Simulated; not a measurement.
# SiC/Hf: a contact from a semiconductor to a metal, part 2 of 5

Is SiC/Hf a contact for electrons or for holes? The semiconductor is SiC zinc blende(111), undoped, with its far face capped by hydrogen, and the metal is Hf hcp(0001), in direct contact. After relaxation the nearest pair at the metal is Hf–Si at 2.89 Å, along the normal. The common net has a side of 3.097 Å, which strains the semiconductor by +0.0 % and the metal by -3.2 %, against typed lattice constants near PBE's. The first steps treat the bulk crystals alone.

PBE DFT, plane waves, PAW files (the session's first sound run).

So far. Step 2 (The strained electrode, 6 atoms, electrode SiC zinc …): Little changed from the start: no atom moved by 0.005 Å and no cell edge by 0.1 %.

### Step 4. Relaxation

System of this step: SiC/Hf. The cell holds 18 atoms: 6 C, 6 Si, 5 Hf and 1 H. Its edges and angles: a = 3.097 Å, b = 3.097 Å, c = 42.537 Å, α = 90.0°, β = 90.0°, γ = 120.0°. Vacuum lies along c.

The bonds at the contact set its dipole, and with it the barrier heights, so the interface is relaxed first in a short slab. The dipole correction removes the field between the unlike outer faces.

input.yaml reads:

```yaml
crystal:
  lattice:
    - [3.097, 0.0, 0.0]
    - [-1.5485, 2.6820806755, 0.0]
    - [0.0, 0.0, 42.5374678747]
  atoms:
    - { symbol: C, position: [0.0, 0.0, 0.1880694926] }
    - { symbol: Si, position: [0.33333333, 0.66666667, 0.202932079] }
    - { symbol: C, position: [0.33333333, 0.66666667, 0.2475198382] }
    - { symbol: Si, position: [0.66666667, 0.33333333, 0.2623824246] }
    - { symbol: C, position: [0.66666667, 0.33333333, 0.3069701838] }
    - { symbol: Si, position: [0.0, 0.0, 0.3218327702] }
    - { symbol: C, position: [0.0, 0.0, 0.3669694485] }
    - { symbol: Si, position: [0.33333333, 0.66666667, 0.3818320349] }
    - { symbol: C, position: [0.33333333, 0.66666667, 0.4264197941] }
    - { symbol: Si, position: [0.66666667, 0.33333333, 0.4412823805] }
    - { symbol: C, position: [0.66666667, 0.33333333, 0.4858701397] }
    - { symbol: Si, position: [0.0, 0.0, 0.5007327261] }
    - { symbol: Hf, position: [0.0, 0.0, 0.569143004] }
    - { symbol: Hf, position: [0.33333333, 0.66666667, 0.6298398799] }
    - { symbol: Hf, position: [0.0, 0.0, 0.6905367557] }
    - { symbol: Hf, position: [0.33333333, 0.66666667, 0.7512336315] }
    - { symbol: Hf, position: [0.0, 0.0, 0.8119305074] }
    - { symbol: H, position: [0.0, 0.0, 0.1622099374] }
kpoints:
  mp_grid: { grid: [8, 8, 1] }
scf:
  occupations: { method: fermi_dirac, width: 0.1 }
  max_iter: 150
hamiltonian:
  xc: pbe
efield:
  axis: 3
  dipole_correction: true
relax:
  f_tol: 0.04
  max_steps: 60
output:
  forces: true
```

Started as:

```
$ dft run input.yaml --threads 4 --pin off --max-ram 10240MiB --backend cpu --events-out ev --progress --plain --runs-dir out
```

Numbers of over 12 decimals in the logs are rounded to 6 here.

The program printed:

```text
[...]
Crystal: 18 atoms, lattice volume = 353.333 Å³
Basis set: ecut = 420 eV, 6887 PW (Γ), exchange–correlation on 48×48×576 points (8 copies of the dense FFT grid, shifted against one another)
Bands: 108, of which v1, the nominal top of the filled ones, is band 90 counted from 1 (89 counted from 0)
Symmetry: 6 space group operations
[...]
k-points: 10 of 64 (time reversal used)
[...]
SCF iter   1: F=—  HF=-83943.812374 eV  |F-HF|=—  |Δ(HF+E_count)|=         —  Δρ=1.00e-2  dr2=2.20e1  ethr=1.77e-3  p=-0.082 e·Å  D=-4.20e-2 V/Å  ΔV_dip=1.79 eV  dr2_dipole=3.66e0  V_vac-E_F(+/−)=4.50/2.70 eV  ⟨swp⟩=7.8  Hψ=4993  notcnv=0  defer=14
efield: sawtooth ramp at fractional position 0.9371 (placed from the atoms, in the widest stretch of the axis that holds none; the zero of the levels goes with the place), width 0.1000; the density the first Hamiltonian is built on has a dipole p = -0.082 e·Å; the dipole correction subtracts the counter field D = -4.20e-2 V/Å, which shifts the + side's vacuum level by +1.79 eV against the − side's; the planar-averaged density in the ramp window peaks in size at 2.1e-4 e/Å³
[...]
SCF iter   2: F=—  HF=-83946.599968 eV  |F-HF|=—  |Δ(HF+E_count)|=    2.79e0  Δρ=4.03e-2  dr2=3.58e2  ethr=1.77e-3  p=0.172 e·Å  D=8.78e-2 V/Å  ΔV_dip=-3.74 eV  dr2_dipole=4.68e2  V_vac-E_F(+/−)=4.16/7.90 eV  ⟨swp⟩=3.5  Hψ=1633  notcnv=0  defer=24  recentre
[...]
SCF iter  12: F=-83943.524975 eV  HF=-83943.524989 eV  |F-HF|=1.38e-5  |Δ(HF+E_count)|=   7.67e-6  Δρ=4.27e-5  dr2=1.84e-5  ethr=2.23e-8  p=-0.042 e·Å  D=-2.16e-2 V/Å  ΔV_dip=0.92 eV  dr2_dipole=2.87e-7  V_vac-E_F(+/−)=4.42/3.50 eV  ⟨swp⟩=4.0  Hψ=4152  notcnv=0
WARN: efield: at this solve's end the planar-averaged density reaches 9.38e-5 e/Å³ inside the ramp window [0.9136, 0.0606] (bound 1e-5 e/Å³); the window's nearer edge stands 4.32 Å from this solve's nearest atom along the axis. Its work functions, free energy, forces, stress, dipole, levels and responses can be off, and this figure does not tell by how much. A short vacuum, a low `basis.ecutwfc` or `basis.ecutrho_ratio` and negative occupations (`scf.occupations.method`) can put density there. See the manual's quickstart, § The vacuum guard
SCF 1 converged in 12 iterations: F = -83943.524975 eV  dr2 = 1.84e-5
[...]
relax step   1: F+E_penalty+E_count = -83943.52497534 eV  Δ(F+E_penalty+E_count) = +0.000e0 eV  max|allowed force component| = 7.582e-1 eV/Å  Δτ_max = 0.0000 Å  (12 SCF iters, dr2 threshold 4.00e-5 eV, accepted)
[...]
SCF iter   1: F=—  HF=-83943.669565 eV  |F-HF|=—  |Δ(HF+E_count)|=         —  Δρ=6.96e-3  dr2=2.53e0  ethr=1.38e-3  p=-0.042 e·Å  D=-2.16e-2 V/Å  ΔV_dip=0.92 eV  dr2_dipole=9.08e-2  V_vac-E_F(+/−)=4.43/3.51 eV  ⟨swp⟩=1.1  Hψ=3343  notcnv=0  defer=22
efield: sawtooth ramp at fractional position 0.9371 (handed on by an earlier solve), width 0.1000; the density the first Hamiltonian is built on has a dipole p = -0.042 e·Å; the dipole correction subtracts the counter field D = -2.16e-2 V/Å, which shifts the + side's vacuum level by +0.92 eV against the − side's; the planar-averaged density in the ramp window peaks in size at 7.3e-5 e/Å³
[...]
SCF iter   2: F=—  HF=-83943.615404 eV  |F-HF|=—  |Δ(HF+E_count)|=   5.42e-2  Δρ=5.08e-3  dr2=5.50e-1  ethr=1.38e-3  p=-0.086 e·Å  D=-4.40e-2 V/Å  ΔV_dip=1.87 eV  dr2_dipole=6.87e-2  V_vac-E_F(+/−)=4.30/2.43 eV  ⟨swp⟩=3.6  Hψ=2075  notcnv=0  defer=30
[...]
SCF iter   8: F=-83943.541648 eV  HF=-83943.541645 eV  |F-HF|=3.04e-6  |Δ(HF+E_count)|=   5.40e-6  Δρ=5.49e-5  dr2=1.57e-5  ethr=2.01e-8  p=-0.045 e·Å  D=-2.30e-2 V/Å  ΔV_dip=0.98 eV  dr2_dipole=2.14e-7  V_vac-E_F(+/−)=4.38/3.41 eV  ⟨swp⟩=5.1  Hψ=4082  notcnv=0
[...]
SCF 2 converged in 8 iterations: F = -83943.541648 eV  dr2 = 1.57e-5
relax step   2: F+E_penalty+E_count = -83943.54164769 eV  Δ(F+E_penalty+E_count) = -1.667e-2 eV  max|allowed force component| = 8.385e-1 eV/Å  Δτ_max = 0.1730 Å  (8 SCF iters, dr2 threshold 3.59e-5 eV, accepted)
[...]
SCF iter   7: F=-83943.588491 eV  HF=-83943.588502 eV  |F-HF|=1.13e-5  |Δ(HF+E_count)|=   2.74e-5  Δρ=4.49e-5  dr2=1.78e-5  ethr=2.45e-8  p=-0.046 e·Å  D=-2.37e-2 V/Å  ΔV_dip=1.01 eV  dr2_dipole=3.30e-6  V_vac-E_F(+/−)=4.43/3.42 eV  ⟨swp⟩=4.0  Hψ=4630  notcnv=0
[...]
SCF 3 converged in 7 iterations: F = -83943.588491 eV  dr2 = 1.78e-5
relax step   3: F+E_penalty+E_count = -83943.58849051 eV  Δ(F+E_penalty+E_count) = -4.684e-2 eV  max|allowed force component| = 1.274e-1 eV/Å  Δτ_max = 0.0864 Å  (7 SCF iters, dr2 threshold 4.39e-5 eV, accepted)
[...]
relax step   4: F+E_penalty+E_count = -83943.58969386 eV  Δ(F+E_penalty+E_count) = -1.203e-3 eV  max|allowed force component| = 5.391e-2 eV/Å  Δτ_max = 0.0150 Å  (9 SCF iters, accepted)
SCF iter   1: F=—  HF=-83943.589824 eV  |F-HF|=—  |Δ(HF+E_count)|=         —  Δρ=2.51e-4  dr2=1.97e-3  ethr=1.01e-5  p=-0.045 e·Å  D=-2.29e-2 V/Å  ΔV_dip=0.97 eV  dr2_dipole=1.05e-4  V_vac-E_F(+/−)=4.42/3.45 eV  ⟨swp⟩=1.7  Hψ=1353  notcnv=0  defer=35
[...]
SCF iter   8: F=-83943.589833 eV  HF=-83943.589833 eV  |F-HF|=7.97e-9  |Δ(HF+E_count)|=   6.70e-8  Δρ=1.84e-6  dr2=3.04e-8  ethr=5.59e-11  p=-0.044 e·Å  D=-2.23e-2 V/Å  ΔV_dip=0.95 eV  dr2_dipole=9.97e-9  V_vac-E_F(+/−)=4.42/3.48 eV  ⟨swp⟩=4.7  Hψ=3751  notcnv=0
[...]
SCF 5 converged in 8 iterations: F = -83943.589833 eV  dr2 = 3.04e-8
relax step   5: F+E_penalty+E_count = -83943.58983291 eV  Δ(F+E_penalty+E_count) = -1.391e-4 eV  max|allowed force component| = 5.628e-3 eV/Å  Δτ_max = 0.0038 Å  (8 SCF iters, accepted)
SCF converged after 8 iterations
Free energy (F): -83943.589833 eV
[...]
Internal energy: -83943.365329 eV  (E = F + TS)
E sigma→0 (E₀):  -83943.477581 eV
Entropy (-TS):   -0.224504 eV (-12.472 meV/atom)
Fermi energy:    8.572229 eV
Dipole field:    D = -0.022226 V/Å  (p = -0.043399 e·Å, saw-weighted, corrected)
Work function:   Φ+ = 4.4208 eV (in doubt: plateau slope 1.3e-2 eV/Å)   Φ− = 3.4774 eV
Levels:          The Fermi level and band energies are counted from a zero that moves with the ramp; work functions are not
Vacuum region:   at the solve's end the planar-averaged density reaches 8.48e-5 e/Å³ inside the ramp window [0.9136, 0.0606] (bound 1e-5 e/Å³)
[...]
--- Forces (eV/Å), atoms counted from 1 ---
  atom   1  C      0.00000000    -0.00000000    -0.00068159
  atom   2  Si    -0.00000000     0.00000000     0.00106414
  atom   3  C      0.00000000    -0.00000000    -0.00038094
  atom   4  Si    -0.00000000     0.00000000    -0.00004845
  atom   5  C      0.00000000    -0.00000000     0.00394541
  atom   6  Si     0.00000000     0.00000000    -0.00258099
  atom   7  C      0.00000000    -0.00000000     0.00300852
  atom   8  Si    -0.00000000     0.00000000    -0.00562895
  atom   9  C      0.00000000    -0.00000000    -0.00004982
  atom  10  Si     0.00000000     0.00000000     0.00134131
  atom  11  C      0.00000000    -0.00000000    -0.00078578
  atom  12  Si     0.00000000     0.00000000     0.00142748
  atom  13  Hf     0.00000000    -0.00000000     0.00123557
  atom  14  Hf     0.00000000     0.00000000    -0.00333449
  atom  15  Hf     0.00000000    -0.00000000     0.00288062
  atom  16  Hf     0.00000000     0.00000000    -0.00184272
  atom  17  Hf     0.00000000    -0.00000000    -0.00018339
  atom  18  H     -0.00000000     0.00000000     0.00059864
  max |Σ_I F_I| component: 1.54e-5 eV/Å
--- Relaxed structure (5 steps of the walk, 5 accepted, 0 SCFs on fresh bases) ---
  F+E_penalty+E_count = -83943.58983291 eV   max|allowed force component| = 5.628e-3 eV/Å
  atoms:
    - { symbol: C, position: [1.8263585765668378e-17, -2.3695930012207805e-17, 0.188953] }
    - { symbol: Si, position: [0.333333, 0.666667, 0.202970] }
    - { symbol: C, position: [0.333333, 0.666667, 0.247529] }
    - { symbol: Si, position: [0.666667, 0.333333, 0.262420] }
    - { symbol: C, position: [0.666667, 0.333333, 0.306995] }
    - { symbol: Si, position: [1.6512133516659135e-17, -2.419634494049617e-17, 0.321864] }
    - { symbol: C, position: [1.5376198105253117e-17, -2.4520897915183603e-17, 0.366448] }
    - { symbol: Si, position: [0.333333, 0.666667, 0.381319] }
    - { symbol: C, position: [0.333333, 0.666667, 0.425906] }
    - { symbol: Si, position: [0.666667, 0.333333, 0.440779] }
    - { symbol: C, position: [0.666667, 0.333333, 0.485413] }
    - { symbol: Si, position: [1.674291961781466e-17, -2.4130406054451733e-17, 0.500876] }
    - { symbol: Hf, position: [1.5895234803290136e-17, -2.4372601715744454e-17, 0.568874] }
    - { symbol: Hf, position: [0.333333, 0.666667, 0.629871] }
[...]
- { symbol: Hf, position: [0.333333, 0.666667, 0.753303] }
    - { symbol: Hf, position: [1.396312108253365e-17, -2.4924634207389165e-17, 0.810721] }
    - { symbol: H, position: [1.7972007186537455e-17, -2.377923817767379e-17, 0.162952] }
```

Wall time 86 s (4 threads of Arm Neoverse N1, shared host); peak memory 1.2 GiB.

Relaxation path:

```csv
step,energy less that of the first step (eV),largest force component (eV/Å)
1,0.0000,0.7582
2,-0.0167,0.8385
3,-0.0635,0.1274
4,-0.0647,0.0539
5,-0.0649,0.0056
```

The run keeps the 6 symmetry operations that it works with, so distortions that break them were not tested.

The atoms that moved most (Å):

| atom | dx | dy | dz | length |
| --- | --- | --- | --- | --- |
| Hf16 | 0.000 | 0.000 | 0.088 | 0.088 |
| Hf17 | 0.000 | 0.000 | -0.051 | 0.051 |
| C1 | 0.000 | 0.000 | 0.038 | 0.038 |
| H18 | 0.000 | 0.000 | 0.032 | 0.032 |
| C7 | 0.000 | 0.000 | -0.022 | 0.022 |
| C9 | 0.000 | 0.000 | -0.022 | 0.022 |
| Si8 | 0.000 | 0.000 | -0.022 | 0.022 |
| Si10 | 0.000 | 0.000 | -0.021 | 0.021 |

Numbers from this step:

```yaml
free_energy: -83943.5898 eV
fermi_energy: 8.572 eV
```

The largest force component on a free atom ends at 0.0056 eV/Å. At one or more of this run's solves the program warned of density in the dipole ramp over its bound, where dipole, forces and levels can be off.

[end of part 2 of 5]

[Logs are printed without paths, hosts, clocks, repeated set-up lines and the standing remarks that a program may print on its own settings, such as how far it seeks lower states.]

[Hosts, paths, dates, database ids (printed as entryN), source tags and the programs' standing remarks are cut or masked in the printed files.]
